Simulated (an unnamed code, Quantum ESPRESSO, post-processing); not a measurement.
# honeycomb SbBi, 1 layer in an electric field, part 5 of 6

Aim: how honeycomb SbBi, 1 layer screens a field along its normal, and what the field does to its bands.

Quantum ESPRESSO 7.5; plane-wave DFT, PBE, GBRV ultrasoft pseudopotentials; geometry and cross-check by the unnamed code with PAW datasets.

So far. Step 11 (SCF with pw.x: field -0.2 V/Å): The dipole goes from -0.0499 to -0.1300 e Å, 0.4005 e Å per V/Å. Step 12 (Electrostatic potential): The slope in the vacuum is -0.200 eV/Å for an applied -0.20 V/Å, as it should be.

## 13. Band structure: field -0.2 V/Å

File f3.bands.in:

```
&control
  prefix = 'f3.bands'
  outdir = './out'
  pseudo_dir = './pseudo'
  calculation = 'bands'
  tefield = .true.
  dipfield = .true.
/
&system
  ibrav = 0
  nat = 2
  ntyp = 2
  ecutwfc = 40
  ecutrho = 200
  occupations = 'smearing'
  smearing = 'fd'
  degauss = 0.004
  edir = 3
  emaxpos = 0.97
  eopreg = 0.04
  eamp = -0.00388938
  nbnd = 21
/
&electrons
  conv_thr = 1e-07
  mixing_beta = 0.4
  electron_maxstep = 120
  mixing_mode = 'local-TF'
/
ATOMIC_SPECIES
  Bi  208.9804  bi_pbe_v1.uspp.F.UPF
  Sb  121.7600  sb_pbe_v1.4.uspp.F.UPF
CELL_PARAMETERS angstrom
  4.24584610211086 0.00000000000000 0.00000000000000
  -2.12292305105543 3.67701058498714 -0.00000000000000
  0.00000000000000 -0.00000000000000 18.69000000000000
ATOMIC_POSITIONS crystal
  Bi  0.666666666667 0.333333333333 0.455208835137
  Sb  0.333333333333 0.666666666667 0.544791164863
K_POINTS crystal_b
4
  0.0000000000 0.0000000000 0.0000000000 14
  0.5000000000 0.0000000000 0.0000000000 14
  0.3333333333 0.3333333333 0.0000000000 14
  0.0000000000 0.0000000000 0.0000000000 1
```

The run is started by

```bash
> cp -r out/f3.save out/f3.bands.save
> cp out/f3.xml out/f3.bands.xml
> OMP_NUM_THREADS=1 mpirun -n 2 pw.x -nk 2 -in f3.bands.in > f3.bands.out
```

Numbers of over 12 decimals in the logs are rounded to 6 here.

The program printed:

```text
[banner, memory and clock lines left out]
Program PWSCF v.7.5 starts
[citation notice left out]

[...]
bravais-lattice index     =            0
     lattice parameter (alat)  =       8.0235  a.u.
     unit-cell volume          =    1969.0876 (a.u.)^3
     number of atoms/cell      =            2
     number of atomic types    =            2
     number of electrons       =        30.00
     number of Kohn-Sham states=           21
     kinetic-energy cutoff     =      40.0000  Ry
     charge density cutoff     =     200.0000  Ry
     Exchange-correlation=  SLA  PW   PBX  PBC
                           (   1   4   3   4   0   0   0)

[...]
PseudoPot. # 1 for Bi read from file:
     ./pseudo/bi_pbe_v1.uspp.F.UPF
     Pseudo is Ultrasoft + core correction, Zval = 15.0
     Generated by new atomic code, or converted to UPF format
     Using radial grid of  899 points,  6 beta functions with:
                l(1) =   0
                l(2) =   0
                l(3) =   1
                l(4) =   1
                l(5) =   2
                l(6) =   2
     Q(r) pseudized with  6 coefficients,  rinner =    1.000   1.000   1.000
                                                       1.000   1.000

     PseudoPot. # 2 for Sb read from file:
     ./pseudo/sb_pbe_v1.4.uspp.F.UPF
     Pseudo is Ultrasoft + core correction, Zval = 15.0
     Generated by new atomic code, or converted to UPF format
     Using radial grid of  891 points,  6 beta functions with:
                l(1) =   0
                l(2) =   0
                l(3) =   1
                l(4) =   1
                l(5) =   2
                l(6) =   2
     Q(r) pseudized with  8 coefficients,  rinner =    1.350   1.350   1.350
                                                       1.350   1.350

     atomic species   valence    mass     pseudopotential
     Bi               15.00   208.98040     Bi( 1.00)
     Sb               15.00   121.76000     Sb( 1.00)

     No symmetry found

[...]
number of k points=    43  Fermi-Dirac smearing, width (Ry)=  0.0040
[...]
Dense  grid:    93915 G-vectors     FFT dimensions: (  40,  40, 160)

     Smooth grid:    67217 G-vectors     FFT dimensions: (  36,  36, 144)

     Check: negative core charge=   -0.000004

     The potential is recalculated from file :
     ./out/f3.bands.save/charge-density

     negative rho (up, down):  4.653E-02 0.000E+00

     Adding external electric field

     Computed dipole along edir(3) :
        Dipole               -0.2457 Ry au,         -0.6246 Debye
        Dipole field         -0.0016 Ry au,

        E field amplitude [Ha a.u.]: -3.8894E-03
        Potential amp.       -0.1574 Ry
        Total length         33.9062 bohr

     Starting wfcs are   18 randomized atomic wfcs +    3 random wfcs

     Band Structure Calculation
     Davidson diagonalization with overlap

     ethr =  3.33E-10,  avg # of iterations = 41.1

     End of band structure calculation

          k = 0.0000 0.0000 0.0000 (  8291 PWs)   bands (ev):

   -29.8250 -29.8250 -29.7894 -29.7894 -29.7741 -23.7413 -23.7413 -23.7048
   -23.7048 -23.6978 -13.2600  -8.5255  -1.9980  -1.3856  -1.3856  -0.4119
     1.3048   1.3048   2.3412   2.8646   3.4514

          k = 0.0357 0.0206 0.0000 (  8320 PWs)   bands (ev):

   -29.8250 -29.8249 -29.7894 -29.7894 -29.7741 -23.7414 -23.7412 -23.7050
   -23.7048 -23.6977 -13.2483  -8.5275  -1.9938  -1.5865  -1.4162  -0.2290
     1.2553   1.3336   2.3580   2.8830   3.4741

[...]
```

This step gave:

- valence top, on the run's zero: -1.386 eV
- conduction bottom, on the run's zero: -0.4119 eV

Band numbers count within the set of bands kept for display. The electronic bands at the labelled points (eV, zero at the highest filled level of the SCF mesh; v1 is the highest filled band, c1 the lowest empty one):

```tsv
point	v4	v3	v2	v1	c1	c2	c3	c4
Γ	-7.14	-0.61	0.00	0.00	0.97	2.69	2.69	3.73
halfway	-7.37	-2.44	-0.88	-0.65	1.19	3.14	3.33	4.40
M	-8.20	-2.96	-1.50	-1.46	1.54	2.39	3.40	5.03
halfway	-8.26	-3.01	-2.01	-1.52	2.02	2.69	3.10	5.44
K	-8.39	-3.26	-1.90	-1.77	1.53	3.33	3.35	6.39
halfway	-7.49	-2.45	-1.75	-0.61	1.98	2.56	3.42	4.64
Γ	-7.14	-0.61	0.00	0.00	0.97	2.69	2.69	3.73
```

The electronic bands as a text plot (rows in eV, shown from -8.0 to 4.8 only):

```
    4.6 |+ ++++++++++++                             ++++++++++  +
    4.0 |++++++++++                                     +++++++++
    3.5 |++      +++++++++++++++      +++++++++++++++++++++   +++
    3.0 | ++++++++++++++        +++++++   +++++            +++++
    2.4 |+++++++        ++++++++++++           ++++++++++++++++++
    1.9 |    +                 ++ +++++     +++++  ++++++++++
    1.4 | +++ +++++++++++++++++        +++++                 +++
    0.8 |+                                                      +
    0.3 |
   -0.2 |*******                                           ******
   -0.8 |**************                          ****************
   -1.3 |     **     *****************      *****     **   **
   -1.8 |       *               ************       ***  ***
   -2.4 |        ***                        ************
   -2.9 |           ******************      *****
   -3.5 |                             ******
   -4.0 |
   -4.5 |
   -5.1 |
   -5.6 |
   -6.1 |
   -6.7 |
   -7.2 |***********                                  ***********
   -7.7 |           ******                     *******
         Γ                   M           K                      Γ
```

Upper empty bands that drop with the field can be states of the vacuum, held by the sawtooth; they depend on the cell's width.

Along this path the valence top lies at Γ and the conduction bottom at Γ.

## 14. Valence density

plot_num = 0 writes the valence density.

File f0.rho.in:

```
&inputpp
  prefix = 'f0'
  outdir = './out'
  filplot = 'f0.rho.dat'
  plot_num = 0
/
```

The run is started by

```bash
> OMP_NUM_THREADS=1 mpirun -n 2 pp.x -in f0.rho.in > f0.rho.out
```

The program printed:

```text
[banner, memory and clock lines left out]
Program POST-PROC v.7.5 starts

          URL

     ./out/f0.save/

     IMPORTANT: XC functional enforced from input :
     Exchange-correlation= PBE
                           (   1   4   3   4   0   0   0)
     Any further DFT definition will be discarded
     Please, verify this is what you really want

     Check: negative core charge=   -0.000004

     negative rho (up, down):  4.655E-02 0.000E+00

     Adding external electric field

     Computed dipole along edir(3) :
        Dipole               -0.0944 Ry au,         -0.2399 Debye
        Dipole field         -0.0006 Ry au,

        Potential amp.        0.0409 Ry
        Total length         33.9062 bohr

     Calling punch_plot, plot_num =   0
     Writing data to file  f0.rho.dat
     Message from routine chdens:
     namelist plot not found or invalid, exiting
```

Numbers from this step:

```
electrons by integration : 30.00 e
```

Mean over planes. The valence density, planar mean by z:

```tsv
z (Å)	valence density, planar mean (e/Å³)
4.5	6.6e-5
5.0	2.2e-4
5.5	7.2e-4
6.0	0.00249
6.5	0.00868
7.0	0.0304
7.5	0.109
8.0	0.446
8.5	0.697
9.0	0.526
9.5	0.327
10.0	0.827
10.5	0.628
11.0	0.149
11.5	0.0468
12.0	0.0134
12.5	0.00360
13.0	9.9e-4
13.5	2.8e-4
14.0	7.7e-5
```

Valence density in the ca plane at fractional y = 0.333, with atoms of Bi within 0.2 Å of it. It is the smooth field of the valence electrons, not physical close to the nuclei.

Values in e/Å³, 5 rows by 16 columns, each cell a mean:
```
0.0 0.0 0.0 0.0 0.0 0.0 0.3 1.4 0.2 0.0 0.0 0.0 0.0 0.0 0.0 0.0
0.0 0.0 0.0 0.0 0.0 0.0 1.3 4.4 0.4 0.0 0.0 0.0 0.0 0.0 0.0 0.0
0.0 0.0 0.0 0.0 0.0 0.0 0.4 1.8 0.2 0.0 0.0 0.0 0.0 0.0 0.0 0.0
0.0 0.0 0.0 0.0 0.0 0.0 0.0 0.1 0.2 0.1 0.0 0.0 0.0 0.0 0.0 0.0
0.0 0.0 0.0 0.0 0.0 0.0 0.0 0.1 0.2 0.1 0.0 0.0 0.0 0.0 0.0 0.0
```
Columns run along c (18.7 Å), rows up along a (4.2 Å). Atoms in or near the plane, at fractional coordinates: Bi at (0.46, 0.67).

The density integrates to 30.000 electrons, as the 30 of the input ask.

## 15. Density by pp.x

File f2.rho.in:

```
&inputpp
  prefix = 'f2'
  outdir = './out'
  filplot = 'f2.rho.dat'
  plot_num = 0
/
```

The run is started by

```bash
> OMP_NUM_THREADS=1 mpirun -n 2 pp.x -in f2.rho.in > f2.rho.out
```

## 16. Charge moved by a field of 0.2 V/Å

Read from the output:

```
largest charge moved across a plane : 0.001162 e/Å²
dipole step                         : -0.9317 eV
```

Table of planar mean by z:

```tsv
z (Å)	planar mean (e/Å³)
1	4.0e-8
2	2.4e-7
3	1.4e-6
4	8.3e-6
5	4.5e-5
6	2.0e-4
7	6.0e-4
8	2.2e-4
9	4.4e-5
10	-1.6e-4
11	-4.8e-4
12	-4.3e-4
13	-9.3e-5
14	-1.5e-5
15	-1.9e-6
16	-2.2e-7
17	-2.5e-8
```

Table of running integral, electrons below z by z:

```tsv
z (Å)	running integral, electrons below z (e/Å²)
1.5	5.6e-8
2.0	1.4e-7
2.5	3.6e-7
3.0	8.7e-7
3.5	2.1e-6
4.0	5.2e-6
4.5	1.2e-5
5.0	2.9e-5
5.5	6.6e-5
6.0	1.4e-4
6.5	3.0e-4
7.0	5.6e-4
7.5	8.6e-4
8.0	0.00102
8.5	0.00111
9.0	0.00116
9.5	0.00115
10.0	0.00109
10.5	0.00100
11.0	8.3e-4
11.5	5.2e-4
12.0	2.6e-4
12.5	1.1e-4
13.0	4.5e-5
13.5	1.7e-5
14.0	6.3e-6
14.5	2.2e-6
15.0	7.7e-7
15.5	2.6e-7
16.0	8.7e-8
```

## 17. Polarisability from the dipole between 0 and 0.1 V/A

Numbers from this step:

| Item | Value |
| --- | --- |
| change of slope in the vacuum | 0.09997 eV/Å |
| polarisability a cell | 5.775 Å³ |
| sheet polarisability 4πα/A | 4.649 Å |

Table of change of the potential energy, second field less first by z:

```tsv
z (Å)	change of the potential energy, second field less first (eV)
0.0	-0.343
0.5	-0.644
1.0	-0.594
1.5	-0.544
2.0	-0.494
2.5	-0.444
3.0	-0.394
3.5	-0.344
4.0	-0.295
4.5	-0.245
5.0	-0.196
5.5	-0.147
6.0	-0.101
6.5	-0.0598
7.0	-0.0271
7.5	-0.00745
8.0	4.9e-4
8.5	0.00272
9.0	0.00165
9.5	-7.2e-4
10.0	-0.00195
10.5	1.4e-5
11.0	0.00722
11.5	0.0249
12.0	0.0562
12.5	0.0972
13.0	0.143
13.5	0.192
14.0	0.241
14.5	0.291
15.0	0.341
15.5	0.391
16.0	0.441
16.5	0.491
17.0	0.541
17.5	0.591
18.0	0.641
18.5	-0.00533
```

## 18. Dipole against field

Dipole along the normal, dipole moment against applied field:

```tsv
applied field (V/Å)	dipole along the normal, dipole moment (e·Å)
-0.200	-0.130
0.000	-0.0499
0.100	-0.00985
0.200	0.0304
```

## 19. The same in the unnamed code: field 0.1 V/Å

A second code with its own PAW datasets, on the same atoms.

Level of this step: plane-wave DFT, PBE, unnamed-code PAW (unnamed code).

File input.yaml:

```yaml
crystal:
  lattice:
    - [4.2458461021, 0.0, 0.0]
    - [-2.1229230511, 3.677010585, 0.0]
    - [0.0, 0.0, 18.69]
  atoms:
    - { symbol: Bi, position: [0.6666666667, 0.3333333333, 0.4552088351] }
    - { symbol: Sb, position: [0.3333333333, 0.6666666667, 0.5447911649] }
kpoints:
  mp_grid: { grid: [6, 6, 1] }
hamiltonian:
  xc: pbe
scf:
  occupations: { method: fermi_dirac, width: 0.054 }
  convergence: { dr2_threshold: 1.0e-09 }
efield:
  axis: 3
  dipole_correction: true
  ramp_position: 0.97
  ramp_width: 0.04
  amplitude: 0.1
output:
  write_potential: true
  write_density: true
  volumetric_format: npy
```

The run is started by

```bash
> dft run input.yaml --threads 2 --pin off --max-ram 4096MiB --backend cpu --events-out ev --progress --plain --runs-dir out
```

The program printed:

```text
[...]
Crystal: 2 atoms, lattice volume = 291.789 Å³
Basis set: ecut = 420 eV, 5685 PW (Γ)
Bands: 19, of which v1, the nominal top of the filled ones, is band 15 counted from 1 (14 counted from 0)
Symmetry: 6 space group operations
[...]
k-points: 7 of 36 (time reversal used)
[...]
SCF iter  10: F=-18880.811630 eV  HF=-18880.811630 eV  |F-HF|=1.46e-10  |Δ(HF+E_count)|=   3.87e-9  Δρ=2.32e-7  dr2=2.08e-10  ethr=3.33e-12  p=-0.010 e·Å  D=-6.00e-3 V/Å  ΔV_dip=0.11 eV  dr2_dipole=2.83e-11  V_vac-E_F(+/−)=4.89/3.05 eV  ⟨swp⟩=5.1  Hψ=395  notcnv=0
SCF 1 converged in 10 iterations: F = -18880.811630 eV  dr2 = 2.08e-10
[...]
WARN: The output density's exchange-correlation potential varies sharply where the density is thin. Do not read a vacuum level from v_tot or v_xc, or from such a field of the output density. On a cell that repeats whose density bears no net charge and no dipole along the vacuum's axis use v_es (v_loc + v_h of the components); under efield.dipole_correction with no amplitude use v_es + v_field, which holds any externa [...]
SCF converged after 10 iterations
Free energy (F): -18880.811630 eV
[...]
Internal energy: -18880.811618 eV  (E = F + TS)
E sigma→0 (E₀):  -18880.811624 eV
Entropy (-TS):   -0.000012 eV (-0.006 meV/atom)
Fermi energy:    -0.871292 eV
Dipole field:    D = -0.005991 V/Å  (p = -0.009661 e·Å, saw-weighted, corrected)
Work function:   not extracted (applied field tilts the vacuum); planar V_es + V_field profile in the machine report
[...]
--- Band table (eV; the first three rows and the last of 7) ---
  k-point 0: bands = [... 11 lower, -8.5073, -1.9886, -1.3704, -1.3704, -0.4021, 1.3152, 1.3152, 2.2558]
  k-point 1: bands = [... 11 lower, -8.5785, -3.0734, -1.9328, -1.8756, 0.1326, 1.4583, 1.7397, 2.6135]
  k-point 2: bands = [... 11 lower, -9.0358, -4.2275, -2.5615, -2.3332, -0.2032, 1.5462, 2.0289, 3.3334]
  k-point 6: bands = [... 11 lower, -9.7537, -4.6338, -3.2856, -3.1368, 0.1486, 1.9428, 1.9730, 4.9307]
```

Run time: 2.1 s. Hardware: 2 threads; peak memory 0.44 GiB.

Numbers from this step:

| Quantity | Value |
| --- | --- |
| free energy | -18880.8116 eV |
| Fermi energy | -0.8713 eV |
| gap by band count | 0.9683 eV |
| dipole along the normal | -0.009661 e·Å |

At 0.1 V/Å the unnamed code's dipole is -0.0097 e Å against -0.0098 from pw.x.

## 20. The same in the unnamed code: field -0.1 V/Å

input.yaml, as its differences from the input of step 19:

```diff
@@ -20,3 +20,3 @@
   ramp_width: 0.04
-  amplitude: 0.1
+  amplitude: -0.1
 output:
```

The program printed:

```text
[...]
Crystal: 2 atoms, lattice volume = 291.789 Å³
Basis set: ecut = 420 eV, 5685 PW (Γ)
Bands: 19, of which v1, the nominal top of the filled ones, is band 15 counted from 1 (14 counted from 0)
Symmetry: 6 space group operations
[...]
k-points: 7 of 36 (time reversal used)
[...]
--- Band table (eV; the first three rows and the last of 7) ---
  k-point 0: bands = [... 11 lower, -8.5281, -2.0097, -1.3895, -1.3895, -0.4072, 1.2960, 1.2960, 2.7103]
  k-point 1: bands = [... 11 lower, -8.5991, -3.0913, -1.9543, -1.8947, 0.1241, 1.4530, 1.7205, 3.0194]
  k-point 2: bands = [... 11 lower, -9.0557, -4.2464, -2.5805, -2.3553, -0.2161, 1.5329, 2.0095, 3.6733]
  k-point 6: bands = [... 11 lower, -9.7727, -4.6528, -3.2991, -3.1646, 0.1297, 1.9356, 1.9568, 4.9883]
[key lines of the parts left out:]
SCF converged after 10 iterations
Free energy (F): -18880.821586 eV
Fermi energy:    -0.883956 eV
Dipole field:    D = -0.055714 V/Å  (p = -0.089841 e·Å, saw-weighted, corrected)
```

Wall time 2.3 s (2 threads); peak memory 0.43 GiB; 4 s of CPU time.

This step gave:

```
free energy             : -18880.8216 eV
Fermi energy            : -0.8840 eV
gap by band count       : 0.9823 eV
dipole along the normal : -0.08984 e·Å
```

## 21. Dipole against field, the unnamed code

The dipole along the normal, dipole moment by applied field:

```tsv
applied field (V/Å)	dipole along the normal, dipole moment (e·Å)
-0.1000	-0.0898
0.0000	-0.0499
0.1000	-0.00966
```

[end of part 5 of 6]

[Logs are printed without paths, hosts, clocks, repeated set-up lines and the standing remarks that a program may print on its own settings, such as how far it seeks lower states.]

[Hosts, paths, dates, database ids (printed as entryN), source tags and the programs' standing remarks are cut or masked in the printed files.]

[Maps of the electrostatic potential energy from the unnamed code leave out the sawtooth potential of an applied field or a dipole correction, so their vacuum need not be flat; planar profiles and work functions include it.]
